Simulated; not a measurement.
```json
{"subject": "YI3 (model cell, started as ReO3 type): the cell at rest", "lattice_ang": [[5.8781, -0.0, -0.0], [-0.0, 5.8781, 0.0], [0.0, 0.0, 5.8781]], "atoms": [["Y", 1.0, 0.0, 1.0], ["I", 0.5, 0.0, 0.0], ["I", 1.0, 0.5, 0.0], ["I", 0.0, 0.0, 0.5]], "method": "DFT LDA, scalar-relativistic, plane waves, PAW; PAW set soft_1", "program": "unnamed code", "settings_of_one_run": "cutoff 420 eV, 6×6×6 k-mesh, fixed occupations, PAW set soft 1", "cost": "4 runs, 17 s in all on 4 threads of Arm Neoverse V2, shared host (the runs of this entry)", "notes": "The structure was built from a prototype and need not be the compound’s stable phase. Spin-orbit coupling is left out, which can matter for the heavy elements here. The PAW files were made for PBE and serve the other functionals too. The starting cell was built on a prototype and not taken from a measurement, so the phase need not exist.", "results": {"space_group_after_relaxation_within_0p01_a": "Pm-3m", "lattice_constant_a": "5.878 Å", "lattice_constant_b": "5.878 Å", "lattice_constant_c": "5.878 Å", "volume_per_atom": "50.8 Å³", "gap_on_the_k_mesh": "1.93 eV"}}
```

[Logs are printed without paths, hosts, clocks, repeated set-up lines and the standing remarks that a program may print on its own settings, such as how far it seeks lower states.]

[Hosts, paths, dates, database ids (printed as entryN), source tags and the programs' standing remarks are cut or masked in the printed files.]
